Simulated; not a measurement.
# Al(111) / 6.0 Å vacuum / Au(111): current against voltage, part 2 of 2

Do two unlike metals across vacuum rectify? Test case: Al(111) / 6.0 Å vacuum / Au(111).

unnamed code; plane-wave DFT, PBEsol, PAW files; density and current solved under bias between two reservoirs (Landauer), atoms on ideal sites; PAW set soft_1.

So far: Starting point; Under bias.

**2. Under bias (continued)**

ELF in the ca plane at fractional y = 0.667, with atoms of Al and Au within 0.2 Å of it. It is the smooth field of the valence electrons, not physical close to the nuclei.

Ten even steps from '0' (0.00) to '9' (0.75), each cell a mean:
```
67787876676568998631000001233455422233222345
67788876676568998631000001234555422223222345
87766777777677899742000001223444322345432234
87654567887752369852000000122333223567642223
77533357788832427863100000122222224689753222
76532357788822527863100000122222224689753222
87644567887742259852000000122332223577643223
88766677877777899742000001223444322455432234
```
Columns run along c (16.0 Å, from fractional 0.38 to 0.61 of the cell), rows up along a (2.9 Å). Atoms in or near the plane, at fractional coordinates: Al at (0.45, 0.33), Au at (0.58, 0.33).

Valence density in the ca plane at fractional y = 0.667, with atoms of Al and Au within 0.2 Å of it. It is the smooth field of the valence electrons, not physical close to the nuclei.

Ten steps, logarithmic in the rise over the least value, from '0' (0 e/Å³) to '9' (13 e/Å³), each cell a mean:
```
12221222111112211000000000013455321222222245
12221222111112211000000000013455321222222345
22111122211112211000000000012344322355422234
21111111211211111100000000011232223688742223
11111111111210011100000000001122124799853222
11111111112210011100000000001122124799863222
21111111211211111100000000011222223688742222
22111112211112211000000000012343222355432234
```
Columns run along c (16.0 Å, from fractional 0.38 to 0.61 of the cell), rows up along a (2.9 Å). Atoms in or near the plane, at fractional coordinates: Al at (0.45, 0.33), Au at (0.58, 0.33).

The biased cycles converged, and the potential of a lead differs from one period to the next by at most 51 meV, more than the few hundredths of an eV wanted.

By hand: at 1 V the transmission averages 0.00490 per spin between −V/2 and V/2, so I ≈ G0 T V = 7.748×10⁻⁵ S × 0.00490 × 1 V = 3.8e-7 A, against 3.8e-7 A from the program's sum.

**3. Differences of the sweep**

This step: plane-wave DFT, PBEsol, PAW files; density and current solved under bias between two reservoirs (Landauer), differences of the sweep; PAW set soft_1.

The dI/dV by differences by bias:

```tsv
bias (V)	dI/dV by differences (G0 a cell)
-0.750	0.00667
-0.250	0.00588
0.250	0.00543
0.750	0.00438
```

Rectification, by row:

```tsv
|V| (V)	I(+V) / |I(-V)|
0.5	0.9227
1	0.7808
```

**4. The same junction, with changed settings**

A repeat with a deliberate mistake in the input, to see how the program answers it.

This step: plane-wave DFT, PBE-sol, PAW files; density and current solved under bias between two reservoirs (Landauer), atoms on ideal sites; changed: hamiltonian.xc = "PBE-sol".

input.yaml reads:

```yaml
crystal:
  lattice:
    - [2.862347037, 0.0, 0.0]
    - [-1.4311735185, 2.4788652485, 0.0]
    - [0.0, 0.0, 67.2703293016]
  atoms:
    - { symbol: Al, position: [0.0, 0.0, 0.1040577632] }
    - { symbol: Al, position: [0.3333333333, 0.6666666667, 0.1387996263] }
    - { symbol: Al, position: [0.6666666667, 0.3333333333, 0.1735414894] }
    - { symbol: Al, position: [0.0, 0.0, 0.2082833525] }
    - { symbol: Al, position: [0.3333333333, 0.6666666667, 0.2430252155] }
    - { symbol: Al, position: [0.6666666667, 0.3333333333, 0.2777670786] }
    - { symbol: Al, position: [0.0, 0.0, 0.3125089417] }
    - { symbol: Al, position: [0.3333333333, 0.6666666667, 0.3472508047] }
    - { symbol: Al, position: [0.6666666667, 0.3333333333, 0.3819926678] }
    - { symbol: Al, position: [0.0, 0.0, 0.4167345309] }
    - { symbol: Al, position: [0.3333333333, 0.6666666667, 0.4514763939] }
    - { symbol: Au, position: [0.0, 0.0, 0.5406687624] }
    - { symbol: Au, position: [0.3333333333, 0.6666666667, 0.5761961099] }
    - { symbol: Au, position: [0.6666666667, 0.3333333333, 0.6117234573] }
    - { symbol: Au, position: [0.0, 0.0, 0.6472508047] }
    - { symbol: Au, position: [0.3333333333, 0.6666666667, 0.6827781522] }
    - { symbol: Au, position: [0.6666666667, 0.3333333333, 0.7183054996] }
    - { symbol: Au, position: [0.0, 0.0, 0.753832847] }
    - { symbol: Au, position: [0.3333333333, 0.6666666667, 0.7893601945] }
    - { symbol: Au, position: [0.6666666667, 0.3333333333, 0.8248875419] }
    - { symbol: Au, position: [0.0, 0.0, 0.8604148893] }
    - { symbol: Au, position: [0.3333333333, 0.6666666667, 0.8959422368] }
kpoints:
  mp_grid: { grid: [8, 8, 1] }
hamiltonian:
  xc: PBE-sol
  pseudopotentials: { kind: paw, paw: { folder: soft_1 }, xc_functional: pbe }
scf:
  occupations: { method: fermi_dirac, width: 0.1 }
  max_iter: 80
output:
  current_voltage:
    leads: [[4, 5], [15, 16]]
    bias: [0.5, -0.5, 1.0, -1.0]
    kmesh: [22, 22]
    de: 0.036
    electrode_ends: [10, 11]
  write_potential: true
  write_density: true
  volumetric_format: npy
```

Run with:

```console
$ dft run input.yaml --threads 4 --pin off --max-ram 15360MiB --backend cpu --events-out ev --progress --plain --runs-dir out
```

Numbers of over 12 decimals in the logs are rounded to 6 here.

The program printed:

```text
Error: YAML parse error: error: line 32 column 7: hamiltonian.xc: unknown variant `PBE-sol`, expected one of `lda`, `lda-pw`, `pw92`, `pbe`, `pbesol`, `rpbe`, `revpbe`, `blyp`, `pbe0`, `revpbe0`, `b3lyp`, `b3lyp5`, `hse06`, `wpbeh`, `hiss`, `lc_wpbe`, `cam_b3lyp`, `hf`, `r2scan`, `r2scanh`, `r2scan0`, `r2scan50`
  --> <input>:32:7
   |
30 |   mp_grid: { grid: [8, 8, 1] }
31 | hamiltonian:
32 |   xc: PBE-sol
   |       ^ hamiltonian.xc: unknown variant `PBE-sol`, expected one of `lda`, `lda-pw`, `pw92`, `pbe`, `pbesol`, `rpbe`, `revpbe`, `blyp`, `pbe0`, `revpbe0`, `b3lyp`, `b3lyp5`, `hse06`, `wpbeh`, `hiss`, `lc_wpbe`, `cam_b3lyp`, `hf`, `r2scan`, `r2scanh`, `r2scan0`, `r2scan50`
33 |   pseudopotentials: { kind: paw, paw: { folder: soft_1 }, xc_functiona…
34 | scf:
   |
```

It took 0.03 s on 4 threads of Arm Neoverse V1, shared host; peak memory 0.025 GiB.

The program refused the input before any cycle.

The program's message: “Error: YAML parse error: error: line 32 column 7: hamiltonian.xc: unknown variant `PBE-sol`, expected one of `lda`, `lda-pw`, `pw92`, `pbe`, `pbesol`, `rpbe`, `revpbe`, `blyp`, `pbe0`, `revpbe0`, `b3l …”

The change that led to it: hamiltonian.xc = "PBE-sol".

**5. What came out**

* conductance at 0 V: 5.8e12 S/m²
* current density at -1 V: -6.86e12 A/m²
* current density at -0.5 V: -3.21e12 A/m²
* current density at 0.5 V: 2.96e12 A/m²
* current density at 1 V: 5.35e12 A/m²
* voltage drop at 1 V: 0.990 V

The junction passes 5.4e12 A/m² at 1 V and has a conductance of 5.8e12 S/m² at 0 V. With 0.0053 G0 per surface cell the junction is in the tunnelling regime. 99.0 % of the bias falls between the cuts in the two leads at 1 V, the rest at the reservoirs. From 0.5 to 1 V in size, I/V changes by a factor of 0.90 on the positive branch (near linear) and 1.1 on the negative one (near linear). At ±1 V the current is 1.3 times larger when the upper lead has the higher Fermi level, and the half mesh gives the same sense (1.4). The leads' potential fails to repeat by up to 51 meV, more than the few hundredths of an eV wanted. On every other k-point the current differs by up to 13 % (at 0.5 V), so the mesh isn't converged. Spin-orbit coupling is left out, which matters for Au. Au(111) is compressed by 0.74 % in plane to fit Al(111), at its own atomic volume.

[Logs are printed without paths, hosts, clocks, repeated set-up lines and the standing remarks that a program may print on its own settings, such as how far it seeks lower states.]

[Hosts, paths, dates, database ids (printed as entryN), source tags and the programs' standing remarks are cut or masked in the printed files.]
